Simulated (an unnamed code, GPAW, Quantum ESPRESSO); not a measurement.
# SrLi2SnS4: valence-band photoemission, part 2 of 8

Wanted: projected DOS of SrLi2SnS4, weighted into photoemission and X-ray emission spectra, at several levels of theory.

unnamed code, Quantum ESPRESSO 7.5 and GPAW 26.7.0; DFT, PBE, plane-wave PAW, default files, scalar-relativistic (the session's first sound run).

So far. Step 2 (Self-consistent run, DOS and bands): At this level the gap is 2.67 eV on the path.

### Step 3. With spin–orbit coupling

This step: DFT, PBE, plane-wave PAW, default files, with spin-orbit coupling (unnamed code).

Spin–orbit coupling splits and shifts levels of heavy atoms, so the bands are solved again with spinors.

The input, input.yaml:

```yaml
crystal:
  lattice:
    - [-3.3295, 3.3295, 3.959]
    - [3.3295, -3.3295, 3.959]
    - [3.3295, 3.3295, -3.959]
  atoms:
    - { symbol: Sn, position: [0.0, 0.0, 0.0] }
    - { symbol: Sr, position: [0.5, 0.5, 0.0] }
    - { symbol: S, position: [0.37794, 0.96474, 0.0] }
    - { symbol: S, position: [0.62206, 0.62206, 0.5868] }
    - { symbol: S, position: [0.96474, 0.37794, 0.0] }
    - { symbol: S, position: [0.03526, 0.03526, 0.4132] }
    - { symbol: Li, position: [0.75, 0.25, 0.5] }
    - { symbol: Li, position: [0.25, 0.75, 0.5] }
kpoints:
  mp_grid: { grid: [6, 6, 6] }
  band_path:
    path:
      - [[0.0, 0.0, 0.0], [0.0, 0.0, 0.5], [0.25, 0.25, 0.25], [0.0, 0.5, 0.0], [0.0, 0.0, 0.0], [0.5, 0.5, -0.5], [0.426818, 0.573182, -0.426818]]
      - [[-0.426818, 0.426818, 0.426818], [0.0, 0.0, 0.0]]
      - [[0.0, 0.0, 0.5], [-0.353636, 0.353636, 0.5]]
      - [[0.5, 0.5, -0.353636], [0.5, 0.5, -0.5]]
    npoints: 10
scf:
  occupations: { method: fermi_dirac, width: 0.02 }
  n_extra_bands: 40
hamiltonian:
  xc: pbe
  pseudopotentials: { kind: paw_fr }
output:
  forces: true
  stress: true
  dos:
    projected: true
    de: 0.05
    e_range: [-30, 12]
    nscf_kmesh: { grid: [10, 10, 10] }
    method: { smearing: { sigma: 0.08, scheme: gaussian } }
  fatbands: true
magnetization:
  noncollinear: true
  spin_orbit: true
```

Started as:

```sh
> dft run input.yaml --threads 4 --pin off --max-ram 12288MiB --backend cpu --events-out ev --progress --plain --runs-dir out
```

Numbers of over 12 decimals in the logs are rounded to 6 here.

Log:

```text
[...]
non-collinear run that drives no moment, with spin-orbit: no starting moment large enough to seed its density (crystal.atoms[].spin), no starting occupations that ask for one, no magnetisation constraint and no magnetic field, so the semilocal B_xc is pinned to zero
Crystal: 8 atoms, lattice volume = 175.551 Å³
Basis set: ecut = 420 eV, 3445 PW (Γ), exchange–correlation on 90×90×90 points (8 copies of the dense FFT grid, shifted against one another)
Bands: 94, of which v1, the nominal top of the filled ones, is band 54 counted from 1 (53 counted from 0)
Symmetry: 8 space group operations + 8 with time reversal
[...]
k-points: 30 of 216 (time reversal used)
Projection manifold: j_resolved (fully-relativistic pseudo-atomic orbitals)
[...]
SCF iter   1: F=—  HF=-13600.106717 eV  |F-HF|=—  |Δ(HF+E_count)|=         —  Δρ=3.57e-2  dr2=4.09e0  dr2_m=0.00e0 (ungated)  ethr=3.10e-3  |M|=0.00e0 ∫|m|=0.00e0 μB  |m|>n=0.0e0 m-floor=0.0e0 τ_xc=0.0e0  β_m=0.30  ⟨swp⟩=8.2  Hψ=16632  notcnv=0  defer=408
[...]
spin=Noncollinear: Resta preconditioning applied to the charge; magnetization (m_x, m_y, m_z) channels mix plain (no charge-response kernel on spin).
SCF iter   2: F=—  HF=-13599.285365 eV  |F-HF|=—  |Δ(HF+E_count)|=   8.21e-1  Δρ=2.52e-2  dr2=1.91e0  dr2_m=0.00e0 (ungated)  ethr=3.10e-3  |M|=0.00e0 ∫|m|=0.00e0 μB  |m|>n=0.0e0 m-floor=0.0e0 τ_xc=0.0e0  β_m=0.61  ⟨swp⟩=2.1  Hψ=3444  notcnv=0  defer=1025
[...]
SCF iter   8: F=-13598.705941 eV  HF=-13598.705941 eV  |F-HF|=3.06e-8  |Δ(HF+E_count)|=   1.68e-6  Δρ=4.17e-6  dr2=4.33e-8  dr2_m=0.00e0 (ungated)  ethr=1.85e-10  |M|=0.00e0 ∫|m|=0.00e0 μB  |m|>n=0.0e0 m-floor=0.0e0 τ_xc=0.0e0  ⟨swp⟩=14.6  Hψ=21501  notcnv=0
SCF 1 converged in 8 iterations: F = -13598.705941 eV  dr2 = 4.33e-8
[...]
NSCF: frozen V_eff on 94 k-points
[...]
SCF converged after 8 iterations
Magnetization: |M| = 0.0000 μB,  M = (+0.0000, +0.0000, +0.0000) μB
Absolute magnetization: 0.0000 μB (∫|m|)
  site 0: m = (+0.0000, +0.0000, +0.0000) μB, |m| = 0.0000 μB  (R = 0.98 Å)
  site 1: m = (+0.0000, +0.0000, +0.0000) μB, |m| = 0.0000 μB  (R = 1.27 Å)
  site 2: m = (+0.0000, +0.0000, +0.0000) μB, |m| = 0.0000 μB  (R = 0.98 Å)
  site 3: m = (+0.0000, +0.0000, +0.0000) μB, |m| = 0.0000 μB  (R = 0.98 Å)
  site 4: m = (+0.0000, +0.0000, +0.0000) μB, |m| = 0.0000 μB  (R = 0.98 Å)
  site 5: m = (+0.0000, +0.0000, +0.0000) μB, |m| = 0.0000 μB  (R = 0.98 Å)
  site 6: m = (+0.0000, +0.0000, +0.0000) μB, |m| = 0.0000 μB  (R = 1.02 Å)
  site 7: m = (+0.0000, +0.0000, +0.0000) μB, |m| = 0.0000 μB  (R = 1.02 Å)
Free energy (F): -13598.705941 eV
[...]
Internal energy: -13598.705941 eV  (E = F + TS)
E sigma→0 (E₀):  -13598.705941 eV
Fermi energy:    6.385715 eV
[...]
--- Forces (eV/Å), atoms counted from 1 ---
  atom   1  Sn     0.00000000    -0.00000000     0.00000000
  atom   2  Sr    -0.00000000     0.00000000     0.00000000
  atom   3  S     -0.27684588     0.27684588     0.28625876
  atom   4  S     -0.27684588    -0.27684588    -0.28625876
  atom   5  S      0.27684588    -0.27684588     0.28625876
  atom   6  S      0.27684588     0.27684588    -0.28625876
  atom   7  Li     0.00000000     0.00000000     0.00000000
  atom   8  Li     0.00000000     0.00000000     0.00000000
  max |Σ_I F_I| component: 1.65e-16 eV/Å
--- Stress (GPa, compression-positive) ---
        2.239585      -0.000000       0.000000
       -0.000000       2.239585      -0.000000
        0.000000      -0.000000       2.502783
  P = ⅓ Tr σ = 2.3273 GPa (23.273 kbar)
--- Band table (eV; the first three rows and the last of 30) ---
  k-point 0: bands = [... 50 lower, 4.6706, 4.6706, 4.7072, 4.7072, 7.7490, 7.7490, 8.9834, 8.9834, ... 36 higher]
  k-point 1: bands = [... 50 lower, 4.5024, 4.5061, 4.5682, 4.5700, 7.9933, 7.9973, 8.9390, 8.9413, ... 36 higher]
  k-point 2: bands = [... 50 lower, 4.3076, 4.3154, 4.5384, 4.5551, 8.0961, 8.0963, 9.0906, 9.0923, ... 36 higher]
  k-point 29: bands = [... 50 lower, 4.5847, 4.5847, 5.0504, 5.0504, 7.7266, 7.7266, 9.1366, 9.1366, ... 36 higher]
```

The job ended after 6.1 min (4 threads of Arm Neoverse V2, shared host; peak memory 2.2 GiB).

This step gave:

```
free energy                                    : -13598.7059 eV
Fermi energy                                   : 6.386 eV
pressure                                       : 2.327 GPa
gap on the k-mesh                              : 2.676 eV
share of occupied states in no projected shell : 0.0101 of the occupied states in the window
gap on the path                                : 2.676 eV
least direct gap on the path                   : 2.676 eV
```

The electronic bands at the labelled points (eV, zero at the valence-band maximum; v1 is the highest filled band, c1 the lowest empty one):

| point | v4 | v3 | v2 | v1 | c1 | c2 | c3 | c4 |
| --- | --- | --- | --- | --- | --- | --- | --- | --- |
| Γ | -0.38 | -0.38 | -0.34 | -0.34 | 2.70 | 2.70 | 3.93 | 3.93 |
| halfway | -0.60 | -0.60 | -0.55 | -0.54 | 3.02 | 3.02 | 3.91 | 3.91 |
| X | -1.04 | -1.04 | -0.51 | -0.51 | 3.17 | 3.17 | 4.31 | 4.31 |
| halfway | -0.98 | -0.98 | -0.61 | -0.61 | 3.07 | 3.07 | 4.26 | 4.26 |
| P | -0.85 | -0.85 | -0.85 | -0.85 | 3.05 | 3.05 | 4.01 | 4.01 |
| halfway | -0.82 | -0.80 | -0.56 | -0.55 | 2.97 | 2.98 | 3.94 | 3.94 |
| N | -0.66 | -0.66 | -0.48 | -0.48 | 3.05 | 3.05 | 3.81 | 3.81 |
| halfway | -0.52 | -0.50 | -0.43 | -0.42 | 2.96 | 2.97 | 4.07 | 4.08 |
| Γ | -0.38 | -0.38 | -0.34 | -0.34 | 2.70 | 2.70 | 3.93 | 3.93 |
| halfway | -0.52 | -0.52 | -0.36 | -0.36 | 3.17 | 3.17 | 4.65 | 4.65 |
| M | -0.47 | -0.47 | 0.00 | 0.00 | 2.68 | 2.68 | 4.09 | 4.09 |
| halfway | -0.47 | -0.47 | -0.03 | -0.02 | 2.70 | 2.70 | 4.09 | 4.11 |
| S | -0.49 | -0.48 | -0.10 | -0.10 | 2.78 | 2.78 | 4.10 | 4.16 |
| jump to S0 | -0.49 | -0.48 | -0.10 | -0.10 | 2.78 | 2.78 | 4.10 | 4.16 |
| halfway | -0.65 | -0.64 | -0.51 | -0.47 | 2.87 | 2.87 | 4.11 | 4.11 |
| Γ | -0.38 | -0.38 | -0.34 | -0.34 | 2.70 | 2.70 | 3.93 | 3.93 |
| jump to X | -1.04 | -1.04 | -0.51 | -0.51 | 3.17 | 3.17 | 4.31 | 4.31 |
| halfway | -0.75 | -0.72 | -0.59 | -0.59 | 3.14 | 3.14 | 4.29 | 4.31 |
| R | -0.53 | -0.53 | -0.21 | -0.19 | 2.86 | 2.87 | 4.17 | 4.23 |
| jump to G | -0.53 | -0.53 | -0.21 | -0.19 | 2.86 | 2.87 | 4.17 | 4.23 |
| halfway | -0.48 | -0.48 | -0.06 | -0.05 | 2.73 | 2.73 | 4.10 | 4.13 |
| M | -0.47 | -0.47 | 0.00 | 0.00 | 2.68 | 2.68 | 4.09 | 4.09 |

Of the projections kept (Sn s, Sn p, Sr s, S s, S p, Li s, not projected), the largest for each band there; the rest of the weight can lie on other orbitals:

| point | v4 | v3 | v2 | v1 | c1 | c2 | c3 | c4 |
| --- | --- | --- | --- | --- | --- | --- | --- | --- |
| Γ | S p 0.97 | S p 0.97 | S p 0.97 | S p 0.97 | S p 0.30 | S p 0.30 | not projected 0.95 | not projected 0.95 |
| X | S p 0.94 | S p 0.94 | S p 0.94 | S p 0.94 | S p 0.51 | S p 0.51 | Sn p 0.49 | Sn p 0.49 |
| P | S p 0.91 | S p 0.91 | S p 0.91 | S p 0.91 | S p 0.49 | S p 0.49 | not projected 0.35 | not projected 0.35 |
| N | S p 0.95 | S p 0.95 | S p 0.96 | S p 0.96 | S p 0.49 | S p 0.49 | not projected 0.49 | not projected 0.49 |
| Γ | S p 0.97 | S p 0.97 | S p 0.97 | S p 0.97 | S p 0.30 | S p 0.30 | not projected 0.95 | not projected 0.95 |
| M | S p 0.97 | S p 0.97 | S p 0.99 | S p 0.99 | S p 0.39 | S p 0.39 | Sn p 0.55 | Sn p 0.55 |

The two runs compared:

| quantity | this run | base run | difference |
| --- | --- | --- | --- |
| gap on the path (eV) | 2.6763 | 2.6725 | 0.00380 |
| least direct gap on the path (eV) | 2.6763 | 2.6725 | 0.00380 |
| gap on the k-mesh (eV) | 2.6763 | 2.6725 | 0.00374 |

On this path the gap is direct, 2.68 eV, with the valence top at M and the conduction bottom at M.

### Step 4. With LDA

This step: DFT, LDA, plane-wave PAW, default files, scalar-relativistic (unnamed code).

The run is repeated with LDA on the same cell, to see how much the levels hang on the functional.

Edit input.yaml of step 3 so:

```diff
@@ -25,6 +25,6 @@
   occupations: { method: fermi_dirac, width: 0.02 }
-  n_extra_bands: 40
+  n_extra_bands: 20
 hamiltonian:
-  xc: pbe
-  pseudopotentials: { kind: paw_fr }
+  xc: lda
+  pseudopotentials: { kind: paw }
 output:
@@ -37,6 +37,2 @@
     nscf_kmesh: { grid: [10, 10, 10] }
-    method: { smearing: { sigma: 0.08, scheme: gaussian } }
   fatbands: true
-magnetization:
-  noncollinear: true
-  spin_orbit: true
```

Log:

```text
[...]
Crystal: 8 atoms, lattice volume = 175.551 Å³
Basis set: ecut = 420 eV, 3445 PW (Γ)
Bands: 47, of which v1, the nominal top of the filled ones, is band 27 counted from 1 (26 counted from 0)
Symmetry: 8 space group operations
[...]
k-points: 30 of 216 (time reversal used)
[...]
SCF iter   1: F=—  HF=-13215.456771 eV  |F-HF|=—  |Δ(HF+E_count)|=         —  Δρ=6.28e-3  dr2=6.71e-2  ethr=1.77e-3  ⟨swp⟩=7.8  Hψ=7921  notcnv=0  defer=105
[...]
SCF iter   7: F=-13215.430605 eV  HF=-13215.430605 eV  |F-HF|=1.60e-9  |Δ(HF+E_count)|=   7.96e-8  Δρ=1.94e-6  dr2=1.03e-8  ethr=1.85e-10  ⟨swp⟩=12.4  Hψ=8286  notcnv=0
SCF 1 converged in 7 iterations: F = -13215.430605 eV  dr2 = 1.03e-8
[...]
SCF converged after 7 iterations
Free energy (F): -13215.430605 eV
[...]
Internal energy: -13215.430605 eV  (E = F + TS)
E sigma→0 (E₀):  -13215.430605 eV
Fermi energy:    6.052449 eV
[...]
--- Forces (eV/Å), atoms counted from 1 ---
  atom   1  Sn     0.00000000     0.00000000    -0.00000000
  atom   2  Sr    -0.00000000    -0.00000000     0.00000000
  atom   3  S     -0.16431921     0.16431921     0.21146325
  atom   4  S     -0.16431921    -0.16431921    -0.21146325
  atom   5  S      0.16431921    -0.16431921     0.21146325
  atom   6  S      0.16431921     0.16431921    -0.21146325
  atom   7  Li     0.00000000     0.00000000     0.00000000
  atom   8  Li     0.00000000    -0.00000000     0.00000000
  max |Σ_I F_I| component: 8.33e-17 eV/Å
--- Stress (GPa, compression-positive) ---
       -1.670105      -0.000000      -0.000000
       -0.000000      -1.670105      -0.000000
        0.000000      -0.000000      -1.232063
  P = ⅓ Tr σ = -1.5241 GPa (-15.241 kbar)
--- Band table (eV; the first three rows and the last of 30) ---
  k-point 0: bands = [... 23 lower, 3.8117, 4.3576, 4.4389, 4.4389, 7.2972, 8.5510, 9.3039, 9.7032, ... 16 higher]
  k-point 1: bands = [... 23 lower, 4.0028, 4.0947, 4.2747, 4.3111, 7.5837, 8.5010, 8.9033, 9.6217, ... 16 higher]
  k-point 2: bands = [... 23 lower, 3.7955, 3.9114, 4.0679, 4.3086, 7.7029, 8.6368, 8.9769, 9.2954, ... 16 higher]
  k-point 29: bands = [... 23 lower, 3.0384, 4.3384, 4.3384, 4.8291, 7.2841, 8.7866, 8.7866, 9.1530, ... 16 higher]
```

Wall time 45 s (4 threads); peak memory 0.78 GiB; 3 min of CPU time.

Numbers from this step:

```
free energy                                    : -13215.4306 eV
Fermi energy                                   : 6.052 eV
pressure                                       : -1.524 GPa
gap on the k-mesh                              : 2.455 eV
share of occupied states in no projected shell : 0.0107 of the occupied states in the window
gap on the path                                : 2.455 eV
least direct gap on the path                   : 2.455 eV
```

Electronic bands along the path, in eV, zero at the valence-band maximum; v1 is the highest filled band, c1 the lowest empty one:

| point | v4 | v3 | v2 | v1 | c1 | c2 | c3 | c4 |
| --- | --- | --- | --- | --- | --- | --- | --- | --- |
| Γ | -1.02 | -0.47 | -0.39 | -0.39 | 2.47 | 3.72 | 4.47 | 4.87 |
| halfway | -0.84 | -0.84 | -0.61 | -0.59 | 2.85 | 3.69 | 4.00 | 4.69 |
| X | -1.32 | -1.11 | -1.07 | -0.52 | 3.00 | 4.15 | 4.40 | 4.59 |
| halfway | -1.34 | -1.05 | -1.02 | -0.62 | 2.89 | 4.07 | 4.16 | 4.55 |
| P | -1.37 | -0.98 | -0.87 | -0.87 | 2.86 | 3.79 | 4.46 | 4.46 |
| halfway | -1.15 | -0.89 | -0.84 | -0.57 | 2.79 | 3.73 | 4.58 | 4.63 |
| N | -1.25 | -0.93 | -0.69 | -0.50 | 2.87 | 3.61 | 4.61 | 4.76 |
| halfway | -1.20 | -0.69 | -0.52 | -0.45 | 2.78 | 3.87 | 4.25 | 4.65 |
| Γ | -1.02 | -0.47 | -0.39 | -0.39 | 2.47 | 3.72 | 4.47 | 4.87 |
| halfway | -1.20 | -0.56 | -0.56 | -0.38 | 3.00 | 4.43 | 4.48 | 4.88 |
| M | -1.79 | -0.49 | -0.49 | 0.00 | 2.46 | 3.96 | 3.96 | 4.32 |
| halfway | -1.69 | -0.51 | -0.49 | -0.03 | 2.48 | 3.97 | 3.98 | 4.33 |
| S | -1.53 | -0.56 | -0.50 | -0.10 | 2.57 | 3.99 | 4.01 | 4.38 |
| jump to S0 | -1.53 | -0.56 | -0.50 | -0.10 | 2.57 | 3.99 | 4.01 | 4.38 |
| halfway | -0.90 | -0.69 | -0.67 | -0.50 | 2.68 | 3.89 | 4.16 | 4.18 |
| Γ | -1.02 | -0.47 | -0.39 | -0.39 | 2.47 | 3.72 | 4.47 | 4.87 |
| jump to X | -1.32 | -1.11 | -1.07 | -0.52 | 3.00 | 4.15 | 4.40 | 4.59 |
| halfway | -1.16 | -0.98 | -0.75 | -0.60 | 2.96 | 4.12 | 4.23 | 4.79 |
| R | -1.46 | -0.59 | -0.55 | -0.21 | 2.66 | 4.08 | 4.08 | 4.34 |
| jump to G | -1.46 | -0.59 | -0.55 | -0.21 | 2.66 | 4.08 | 4.08 | 4.34 |
| halfway | -1.64 | -0.52 | -0.51 | -0.06 | 2.51 | 3.98 | 3.99 | 4.34 |
| M | -1.79 | -0.49 | -0.49 | 0.00 | 2.46 | 3.96 | 3.96 | 4.32 |

Of the projections kept (Sn s, Sn p, Sr s, S s, S p, Li s, not projected), the largest for each band there; the rest of the weight can lie on other orbitals:

| point | v4 | v3 | v2 | v1 | c1 | c2 | c3 | c4 |
| --- | --- | --- | --- | --- | --- | --- | --- | --- |
| Γ | S p 0.93 | S p 0.97 | S p 0.97 | S p 0.97 | S p 0.29 | not projected 0.94 | Li s 0.32 | not projected 0.85 |
| X | S p 0.97 | S p 0.92 | S p 0.94 | S p 0.94 | S p 0.52 | Sn p 0.49 | not projected 0.64 | not projected 0.33 |
| P | S p 0.91 | S p 0.89 | S p 0.90 | S p 0.90 | S p 0.50 | not projected 0.34 | not projected 0.40 | not projected 0.40 |
| N | S p 0.95 | S p 0.93 | S p 0.94 | S p 0.96 | S p 0.51 | not projected 0.50 | not projected 0.34 | not projected 0.58 |
| Γ | S p 0.93 | S p 0.97 | S p 0.97 | S p 0.97 | S p 0.29 | not projected 0.94 | Li s 0.32 | not projected 0.85 |
| M | S p 0.91 | S p 0.97 | S p 0.97 | S p 0.99 | S p 0.39 | Sn p 0.56 | Sn p 0.56 | Sn p 0.49 |

Maxima picked by a test of local sharpness, so broad peaks and shoulders can be missing; peaks within 0.45 eV of a curve's cut are left out. Valence peaks, by row:

| photon energy (eV) | binding energy (eV) | height (% of the maximum within 13 eV) | main shell | its share (%) |
| --- | --- | --- | --- | --- |
| 21.2 | 6.124 | 11.52 | S 3p | 95.26 |
| 21.2 | 1.674 | 85.56 | S 3p | 95.15 |
| 21.2 | 0.6745 | 100 | S 3p | 96.84 |
| 150 | 20.87 | 32.47 | Sn 4d | 97.02 |
| 150 | 16.02 | 31.17 | Sr 4p | 93.97 |
| 150 | 11.12 | 46.42 | S 3s | 95.23 |
| 150 | 6.124 | 19.34 | S 3p | 57.73 |
| 150 | 1.674 | 84.94 | S 3p | 97.43 |
| 150 | 0.6745 | 100 | S 3p | 98.44 |
| 400 | 20.87 | 360.7 | Sn 4d | 99.52 |
| 400 | 16.02 | 89.77 | Sr 4p | 91.08 |
| 400 | 11.12 | 73.07 | S 3s | 89.86 |
| 400 | 6.124 | 25.13 | S 3p | 43.42 |
| 400 | 1.674 | 85.63 | S 3p | 94.44 |
| 400 | 0.6745 | 100 | S 3p | 96.2 |
| 1487 | 20.87 | 441.2 | Sn 4d | 99.42 |
| 1487 | 16.02 | 161 | Sr 4p | 94.01 |
| 1487 | 11.12 | 100 | S 3s | 88.42 |
| 1487 | 6.124 | 28.38 | S 3s | 37.92 |
| 1487 | 1.724 | 47.05 | S 3p | 85.59 |
| 1487 | 0.7245 | 53.01 | S 3p | 90.57 |
| 9252 | 20.87 | 119.5 | Sn 4d | 98.14 |
| 9252 | 16.02 | 131.9 | Sr 4p | 96.93 |
| 9252 | 12.17 | 49.38 | S 3s | 66.86 |
| 9252 | 11.12 | 100 | S 3s | 88.61 |
| 9252 | 6.124 | 42.27 | Sn 5s | 69.56 |
| 9252 | 3.424 | 17.07 | Sn 5p | 50.89 |
| 9252 | 1.874 | 14.87 | S 3p | 48.69 |
| 9252 | 0.7245 | 13.48 | S 3p | 67.96 |

Spectra as before, but with a recipe of its own (widths, and in some runs the light), which changes peak heights and what is resolved: Gaussian 0.35 eV, Lorentzian 0.2 eV plus 0.05 times the binding energy, unpolarised light, analyser at 54.7°, Fermi edge at 300 K; some photon energies differ too.

Side by side:

| quantity | this run | base run | difference |
| --- | --- | --- | --- |
| gap on the path (eV) | 2.455 | 2.6725 | -0.217 |
| least direct gap on the path (eV) | 2.455 | 2.6725 | -0.217 |
| gap on the k-mesh (eV) | 2.4550 | 2.6725 | -0.218 |

The two runs differ clearly in the gap on the k-mesh: 2.45 eV against 2.67 eV.

At this level the gap is 2.46 eV on the path.

(Continued in part 3 of 8.)

[Logs are printed without paths, hosts, clocks, repeated set-up lines and the standing remarks that a program may print on its own settings, such as how far it seeks lower states.]

[Hosts, paths, dates, database ids (printed as entryN), source tags and the programs' standing remarks are cut or masked in the printed files.]

[Maps of the electrostatic potential energy from the unnamed code leave out the sawtooth potential of an applied field or a dipole correction, so their vacuum need not be flat; work functions include it.]

[Peak lists hold at most the 14 tallest peaks of each spectrum; further lines can be left out.]
